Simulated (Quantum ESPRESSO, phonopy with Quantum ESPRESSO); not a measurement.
# KNa (Pm-3m): linear response and finite displacements

Do displaced supercells give the phonons of KNa (Pm-3m) that linear response gives?

Calculated with Quantum ESPRESSO 7.5; DFT LDA, scalar-relativistic, plane waves, PseudoDojo norm-conserving pseudopotentials.

The structure was built from a prototype and need not be the compound's stable phase.

## Step 1: The structure

Symmetry: Pm-3m, No. 221, cubic system. The conventional cell has a = 4.696 Å, b = 4.696 Å, c = 4.696 Å, α = 90.00°, β = 90.00°, γ = 90.00°. K has 8 Na at 4.07 Å nearest. Nearest to Na lie 8 K at 4.07 Å. Farther neighbours are not listed.

Coordinates:

```
K Na
1.0
     4.69588    0.00000    0.00000
     0.00000    4.69588    0.00000
     0.00000    0.00000    4.69588
K Na
1 1
Direct
  0.00000 0.00000 0.00000
  0.50000 0.50000 0.50000
```

## Step 2: A first look

A cheap run with smearing and empty bands tells whether the crystal has a gap, which decides between fixed occupations and smearing later on.

Contents of probe.in:

```
&control
   calculation = 'scf'
   prefix = 'x'
   outdir = './tmp'
   pseudo_dir = './pseudo'
   tprnfor = .true.
   tstress = .true.
   verbosity = 'high'
/
&system
   ibrav = 1
   celldm(1) = 8.8739212
   nat = 2
   ntyp = 2
   ecutwfc = 76.0
   occupations = 'smearing'
   smearing = 'gaussian'
   degauss = 0.01
/
&electrons
   conv_thr = 1.0d-07
   mixing_beta = 0.7
   electron_maxstep = 100
/
ATOMIC_SPECIES
 K      39.0983  K.upf
 Na     22.9898  Na.upf
ATOMIC_POSITIONS crystal
 K      0.000000000   0.000000000   0.000000000
 Na     0.500000000   0.500000000   0.500000000
K_POINTS automatic
 4 4 4 0 0 0
```

The run is started by

```console
OMP_NUM_THREADS=1 mpirun -n 4 pw.x -nk 4 -in probe.in > probe.out
```

Output:

```text
[banners, grids, parts of the stress and lines that vanish by symmetry left out]
Program PWSCF v.7.5
     bravais-lattice index     =            1
     lattice parameter (alat)  =       8.8739  a.u.
[...]
kinetic-energy cutoff     =      76.0000  Ry
     charge density cutoff     =     304.0000  Ry
     scf convergence threshold =      1.0E-07
[...]
Exchange-correlation= SLA  PW   NOGX NOGC
                           (   1   4   0   0   0   0   0)
[...]
48 Sym. Ops., with inversion, found
[...]
(     0          1          0      )
                  (     0          0          1      )
[...]
(  0.0000000  1.0000000  0.0000000 )
                  (  0.0000000  0.0000000  1.0000000 )
[...]
(     0         -1          0      )
                  (     0          0          1      )
[...]
(  0.0000000 -1.0000000  0.0000000 )
[...]
(     0          0          1      )
                  (     1          0          0      )
[...]
( -1.0000000  0.0000000  0.0000000 )
                  (  0.0000000  1.0000000  0.0000000 )
[...]
number of k points=    10  Gaussian smearing, width (Ry)=  0.0100
[...]
End of self-consistent calculation
[...]
the Fermi energy is     1.5966 ev
!    total energy              =    -151.06470144 Ry
[...]
convergence has been achieved in   5 iterations
[...]
atom    1 type  1   force =     0.00000000    0.00000000    0.00000000
     atom    2 type  2   force =     0.00000000    0.00000000    0.00000000
[...]
Total force =     0.000000     Total SCF correction =     0.000000
[...]
total   stress  (Ry/bohr**3)                   (kbar)     P=       -5.10
[...]
XML data file, charge density, pseudopotentials, collected wavefunctions

   JOB DONE.
```

Run time: 3.5 s. Hardware: 4 MPI ranks of Arm Neoverse V2, shared host; 14 s of CPU time.

This step gave:

* volume per atom: 51.77 Å³
* pressure: -0.51 GPa
* gap on the k-mesh: 0 eV

No gap opens on this mesh, so smearing is kept; the start stands at -0.51 GPa.

## Step 3: Relaxing the cell and atoms

The harmonic expansion starts where the forces on the atoms vanish, and stress shifts the frequencies, so cell and atoms are relaxed with tight thresholds.

Contents of relax.in:

```
&control
   calculation = 'vc-relax'
   prefix = 'x'
   outdir = './tmp'
   pseudo_dir = './pseudo'
   tprnfor = .true.
   tstress = .true.
   forc_conv_thr = 2.0d-05
   etot_conv_thr = 1.0d-07
   nstep = 40
/
&system
   ibrav = 1
   celldm(1) = 8.8739212
   nat = 2
   ntyp = 2
   ecutwfc = 76.0
   occupations = 'smearing'
   smearing = 'mv'
   degauss = 0.02
/
&electrons
   conv_thr = 1.0d-11
   mixing_beta = 0.7
   electron_maxstep = 100
/
&ions
/
&cell
   press_conv_thr = 0.2
/
ATOMIC_SPECIES
 K      39.0983  K.upf
 Na     22.9898  Na.upf
ATOMIC_POSITIONS crystal
 K      0.000000000   0.000000000   0.000000000
 Na     0.500000000   0.500000000   0.500000000
K_POINTS automatic
 8 8 8 0 0 0
```

The run is started by

```console
OMP_NUM_THREADS=1 mpirun -n 4 pw.x -nk 4 -in relax.in > relax.out
```

Output:

```text
[banners, grids, parts of the stress and lines that vanish by symmetry left out]
[banner, memory and clock lines left out]
Program PWSCF v.7.5

[...]
kinetic-energy cutoff     =      76.0000  Ry
     charge density cutoff     =     304.0000  Ry
     scf convergence threshold =      1.0E-11
[...]
energy convergence thresh.=      1.0E-07
     force convergence thresh. =      2.0E-05
     press convergence thresh. =      2.0E-01
     Exchange-correlation= SLA  PW   NOGX NOGC
                           (   1   4   0   0   0   0   0)
[...]
48 Sym. Ops., with inversion, found
[...]
number of k points=    35  Marzari-Vanderbilt smearing, width (Ry)=  0.0200
[...]
End of self-consistent calculation
[...]
the Fermi energy is     1.7842 ev
!    total energy              =    -151.06653250 Ry
[...]
convergence has been achieved in   7 iterations
[...]
atom    1 type  1   force =     0.00000000    0.00000000    0.00000000
     atom    2 type  2   force =     0.00000000    0.00000000    0.00000000
     Total force =     0.000000     Total SCF correction =     0.000000
[...]
total   stress  (Ry/bohr**3)                   (kbar)     P=       -5.68
[...]
number of bfgs steps    =   0
[...]
CELL_PARAMETERS (alat=  8.87392120)
[...]
ATOMIC_POSITIONS (crystal)
K                0.0000000000        0.0000000000        0.0000000000
Na               0.5000000000        0.5000000000        0.5000000000
[...]
New effective cutoffs (rho, wfc):  304.40   76.15
[...]
End of self-consistent calculation
[...]
the Fermi energy is     1.7965 ev
!    total energy              =    -151.06660942 Ry
[...]
convergence has been achieved in   4 iterations
[...]
atom    1 type  1   force =     0.00000000    0.00000000    0.00000000
     atom    2 type  2   force =     0.00000000    0.00000000    0.00000000
     Total force =     0.000000     Total SCF correction =     0.000000
[...]
total   stress  (Ry/bohr**3)                   (kbar)     P=       -5.50
[...]
number of bfgs steps    =   1
[...]
WARNING: bfgs curvature condition failed, Theta= 0.828
[...]
CELL_PARAMETERS (alat=  8.87392120)
[...]
ATOMIC_POSITIONS (crystal)
K                0.0000000000        0.0000000000        0.0000000000
Na               0.5000000000        0.5000000000        0.5000000000
[...]
New effective cutoffs (rho, wfc):  305.28   76.37
[...]
End of self-consistent calculation
[...]
the Fermi energy is     1.8151 ev
!    total energy              =    -151.06671980 Ry
[...]
convergence has been achieved in   5 iterations
[...]
atom    1 type  1   force =     0.00000000    0.00000000    0.00000000
     atom    2 type  2   force =     0.00000000    0.00000000    0.00000000
     Total force =     0.000000     Total SCF correction =     0.000000
[...]
total   stress  (Ry/bohr**3)                   (kbar)     P=       -5.22
[...]
number of bfgs steps    =   2
[...]
CELL_PARAMETERS (alat=  8.87392120)
[...]
ATOMIC_POSITIONS (crystal)
[...]
New effective cutoffs (rho, wfc):  306.62   76.70
[...]
End of self-consistent calculation
[...]
the Fermi energy is     1.8433 ev
[...]
!    total energy              =    -151.06733466 Ry
[...]
convergence has been achieved in   6 iterations
[...]
atom    1 type  1   force =     0.00000000    0.00000000    0.00000000
     atom    2 type  2   force =     0.00000000    0.00000000    0.00000000
     Total force =     0.000000     Total SCF correction =     0.000000
[...]
total   stress  (Ry/bohr**3)                   (kbar)     P=       -3.25
[...]
number of bfgs steps    =   5
[...]
New effective cutoffs (rho, wfc):  316.39   79.15
[...]
the Fermi energy is     2.0512 ev
!    total energy              =    -151.06759131 Ry
[...]
convergence has been achieved in   6 iterations
[...]
atom    1 type  1   force =     0.00000000    0.00000000    0.00000000
     atom    2 type  2   force =     0.00000000    0.00000000    0.00000000
     Total force =     0.000000     Total SCF correction =     0.000000
[...]
total   stress  (Ry/bohr**3)                   (kbar)     P=       -1.81
[...]
number of bfgs steps    =   6
[...]
New effective cutoffs (rho, wfc):  322.26   80.62
[...]
the Fermi energy is     2.1780 ev
!    total energy              =    -151.06770228 Ry
[...]
convergence has been achieved in   6 iterations
[...]
atom    1 type  1   force =     0.00000000    0.00000000    0.00000000
     atom    2 type  2   force =     0.00000000    0.00000000    0.00000000
     Total force =     0.000000     Total SCF correction =     0.000000
[...]
total   stress  (Ry/bohr**3)                   (kbar)     P=        0.01
[...]
number of bfgs steps    =   7
[...]
CELL_PARAMETERS (alat=  8.87392120)
[...]
ATOMIC_POSITIONS (crystal)
[...]
New effective cutoffs (rho, wfc):  322.22   80.61
[...]
End of self-consistent calculation
[...]
the Fermi energy is     2.1771 ev
!    total energy              =    -151.06770228 Ry
[...]
convergence has been achieved in   3 iterations
[...]
atom    1 type  1   force =     0.00000000    0.00000000    0.00000000
     atom    2 type  2   force =     0.00000000    0.00000000    0.00000000
     Total force =     0.000000     Total SCF correction =     0.000000
[...]
total   stress  (Ry/bohr**3)                   (kbar)     P=       -0.00
[...]
bfgs converged in   9 scf cycles and   8 bfgs steps
[...]
End of BFGS Geometry Optimization
     Final enthalpy           =    -151.0677022830 Ry
     File ./tmp/x.bfgs deleted, as requested
[...]
CELL_PARAMETERS (alat=  8.87392120)
[...]
ATOMIC_POSITIONS (crystal)
K                0.0000000000        0.0000000000        0.0000000000
Na               0.5000000000        0.5000000000        0.5000000000
[...]
Final scf calculation at the relaxed structure.
[...]
kinetic-energy cutoff     =      76.0000  Ry
     charge density cutoff     =     304.0000  Ry
     scf convergence threshold =      1.0E-13
[...]
press convergence thresh. =      2.0E-01
     Exchange-correlation= SLA  PW   NOGX NOGC
                           (   1   4   0   0   0   0   0)
[...]
48 Sym. Ops., with inversion, found
[...]
number of k points=    35  Marzari-Vanderbilt smearing, width (Ry)=  0.0200
[...]
c_bands:  2 eigenvalues not converged
     c_bands:  1 eigenvalues not converged
     c_bands:  1 eigenvalues not converged
[...]
End of self-consistent calculation
[...]
the Fermi energy is     2.1771 ev
!    total energy              =    -151.06743110 Ry
[...]
convergence has been achieved in  10 iterations
[...]
atom    1 type  1   force =     0.00000000    0.00000000    0.00000000
     atom    2 type  2   force =     0.00000000    0.00000000    0.00000000
     Total force =     0.000000     Total SCF correction =     0.000000
[...]
total   stress  (Ry/bohr**3)                   (kbar)     P=       -1.17
[...]
XML data file, charge density, pseudopotentials, collected wavefunctions
```

Run time: 74 s. Hardware: 4 MPI ranks; 4.9 min of CPU time.

Relaxation path:

```csv
step,energy less that of the first step (eV),largest force (eV/Å),pressure (GPa),volume (Å³)
1,0.0000,0.0000,-0.57,103.55
2,-0.0010,0.0000,-0.55,103.25
3,-0.0025,0.0000,-0.52,102.80
4,-0.0046,0.0000,-0.48,102.13
5,-0.0075,0.0000,-0.42,101.13
6,-0.0109,0.0000,-0.33,99.64
7,-0.0144,0.0000,-0.18,97.44
8,-0.0159,0.0000,0.00,94.78
9,-0.0159,0.0000,0.00,94.80
10,-0.0122,0.0000,-0.12,94.80
```

```csv
"conventional cell, symmetrised",before,after,change
a (Å),4.696,4.560,-2.9 %
b (Å),4.696,4.560,-2.9 %
c (Å),4.696,4.560,-2.9 %
volume (Å³/atom),51.77,47.40,-8.4 %
```

Final coordinates:

```cif
data_structure
_symmetry_space_group_name_H-M 'P 1'
_symmetry_Int_Tables_number 1
_cell_length_a 4.5597
_cell_length_b 4.5597
_cell_length_c 4.5597
_cell_angle_alpha 90.000
_cell_angle_beta 90.000
_cell_angle_gamma 90.000
_cell_volume 94.80
loop_
_atom_site_label
_atom_site_type_symbol
_atom_site_fract_x
_atom_site_fract_y
_atom_site_fract_z
_atom_site_occupancy
K1 K 0.00000 0.00000 0.00000 1
Na2 Na 0.50000 0.50000 0.50000 1
```

The last row of the table of steps is pw.x's closing run on a basis chosen anew for the final cell, so its energy can jump.

Numbers from this step:

| Property | Result |
| --- | --- |
| volume per atom | 47.40 Å³ |
| pressure | -0.1170 GPa |

The volume changes by -8.4 % from the cell with which this run began.

## Step 4: Relaxation

A variable-cell run keeps the plane waves of its start, so its end shows a stress on a fresh basis; a second run from that cell removes it.

relax.in, as its differences from that of step 3:

```diff
@@ -13,3 +13,3 @@
    ibrav = 1
-   celldm(1) = 8.8739212
+   celldm(1) = 8.616669
    nat = 2
```

Output:

```text
[banners, grids, parts of the stress and lines that vanish by symmetry left out]
[banner, memory and clock lines left out]
Program PWSCF v.7.5

[...]
kinetic-energy cutoff     =      76.0000  Ry
     charge density cutoff     =     304.0000  Ry
     scf convergence threshold =      1.0E-11
[...]
energy convergence thresh.=      1.0E-07
     force convergence thresh. =      2.0E-05
     press convergence thresh. =      2.0E-01
     Exchange-correlation= SLA  PW   NOGX NOGC
                           (   1   4   0   0   0   0   0)
[...]
48 Sym. Ops., with inversion, found
[...]
number of k points=    35  Marzari-Vanderbilt smearing, width (Ry)=  0.0200
[...]
End of self-consistent calculation
[...]
the Fermi energy is     2.1771 ev
!    total energy              =    -151.06743110 Ry
[...]
press convergence thresh. =      2.0E-01
     Exchange-correlation= SLA  PW   NOGX NOGC
                           (   1   4   0   0   0   0   0)
[...]
48 Sym. Ops., with inversion, found
[...]
number of k points=    35  Marzari-Vanderbilt smearing, width (Ry)=  0.0200
[...]
c_bands:  2 eigenvalues not converged
     c_bands:  2 eigenvalues not converged
     c_bands:  1 eigenvalues not converged
[...]
End of self-consistent calculation
[...]
the Fermi energy is     2.2427 ev
!    total energy              =    -151.06738963 Ry
[...]
convergence has been achieved in  10 iterations
[...]
atom    1 type  1   force =     0.00000000    0.00000000    0.00000000
     atom    2 type  2   force =     0.00000000    0.00000000    0.00000000
     Total force =     0.000000     Total SCF correction =     0.000000
[...]
total   stress  (Ry/bohr**3)                   (kbar)     P=       -0.30
[...]
XML data file, charge density, pseudopotentials, collected wavefunctions
```

The job ended after 55 s (4 MPI ranks; 3.6 min of CPU time).

The steps of the relaxation:

```csv
step,energy less that of the first step (eV),largest force (eV/Å),pressure (GPa),volume (Å³)
1,0.0000,0.0000,-0.12,94.80
2,0.0000,0.0000,-0.11,94.75
3,-0.0001,0.0000,-0.10,94.66
4,-0.0002,0.0000,-0.09,94.53
5,-0.0003,0.0000,-0.08,94.34
6,-0.0004,0.0000,-0.05,94.06
7,-0.0005,0.0000,-0.01,93.63
8,-0.0005,0.0000,0.00,93.49
9,-0.0005,0.0000,0.00,93.49
10,0.0006,0.0000,-0.03,93.49
```

```csv
"conventional cell, symmetrised",before,after,change
a (Å),4.560,4.539,-0.5 %
b (Å),4.560,4.539,-0.5 %
c (Å),4.560,4.539,-0.5 %
volume (Å³/atom),47.40,46.74,-1.4 %
```

Final coordinates:

```cif
data_structure
_symmetry_space_group_name_H-M 'P 1'
_symmetry_Int_Tables_number 1
_cell_length_a 4.5386
_cell_length_b 4.5386
_cell_length_c 4.5386
_cell_angle_alpha 90.000
_cell_angle_beta 90.000
_cell_angle_gamma 90.000
_cell_volume 93.49
loop_
_atom_site_label
_atom_site_type_symbol
_atom_site_fract_x
_atom_site_fract_y
_atom_site_fract_z
_atom_site_occupancy
K1 K 0.00000 0.00000 0.00000 1
Na2 Na 0.50000 0.50000 0.50000 1
```

This step gave:

```yaml
volume_per_atom: 46.74 Å³
pressure: -0.03 GPa
```

The volume changes by -1.4 % from the cell with which this run began.

## Step 5: Self-consistent run for the response

Perturbation theory inherits every error of the wavefunctions, so the threshold is set near the limit of the arithmetic. Smearing stays on, as the first look found no gap above 0.3 eV.

Contents of scf.in:

```
&control
   calculation = 'scf'
   prefix = 'x'
   outdir = './tmp'
   pseudo_dir = './pseudo'
   tprnfor = .true.
   tstress = .true.
/
&system
   ibrav = 1
   celldm(1) = 8.57665594
   nat = 2
   ntyp = 2
   ecutwfc = 76.0
   occupations = 'smearing'
   smearing = 'mv'
   degauss = 0.02
/
&electrons
   conv_thr = 1.0d-12
   mixing_beta = 0.7
   electron_maxstep = 100
/
ATOMIC_SPECIES
 K      39.0983  K.upf
 Na     22.9898  Na.upf
ATOMIC_POSITIONS crystal
 K      0.000000000   0.000000000   0.000000000
 Na     0.500000000   0.500000000   0.500000000
K_POINTS automatic
 8 8 8 0 0 0
```

The run is started by

```console
OMP_NUM_THREADS=1 mpirun -n 4 pw.x -nk 4 -in scf.in > scf.out
```

Output:

```text
[banners, grids, parts of the stress and lines that vanish by symmetry left out]
[banner, memory and clock lines left out]
Program PWSCF v.7.5

[...]
kinetic-energy cutoff     =      76.0000  Ry
     charge density cutoff     =     304.0000  Ry
     scf convergence threshold =      1.0E-12
[...]
Exchange-correlation= SLA  PW   NOGX NOGC
                           (   1   4   0   0   0   0   0)
[...]
48 Sym. Ops., with inversion, found
[...]
number of k points=    35  Marzari-Vanderbilt smearing, width (Ry)=  0.0200
[...]
End of self-consistent calculation
[...]
the Fermi energy is     2.2427 ev
!    total energy              =    -151.06738963 Ry
[...]
convergence has been achieved in   9 iterations
[...]
atom    1 type  1   force =     0.00000000    0.00000000    0.00000000
     atom    2 type  2   force =     0.00000000    0.00000000    0.00000000
     Total force =     0.000000     Total SCF correction =     0.000000
[...]
total   stress  (Ry/bohr**3)                   (kbar)     P=       -0.30
[...]
XML data file, charge density, pseudopotentials, collected wavefunctions
```

Run time: 10 s. Hardware: 4 MPI ranks; 41 s of CPU time.

The cell stands at -0.03 GPa, close enough for phonons.

(Part 1 of 4 ends here.)

[Host names and launcher messages were left out of these logs when they were recorded.]

[Logs are printed without paths, hosts, clocks, repeated set-up lines and the standing remarks that a program may print on its own settings, such as how far it seeks lower states.]

[Hosts, paths, dates, database ids (printed as entryN), source tags and the programs' standing remarks are cut or masked in the printed files.]
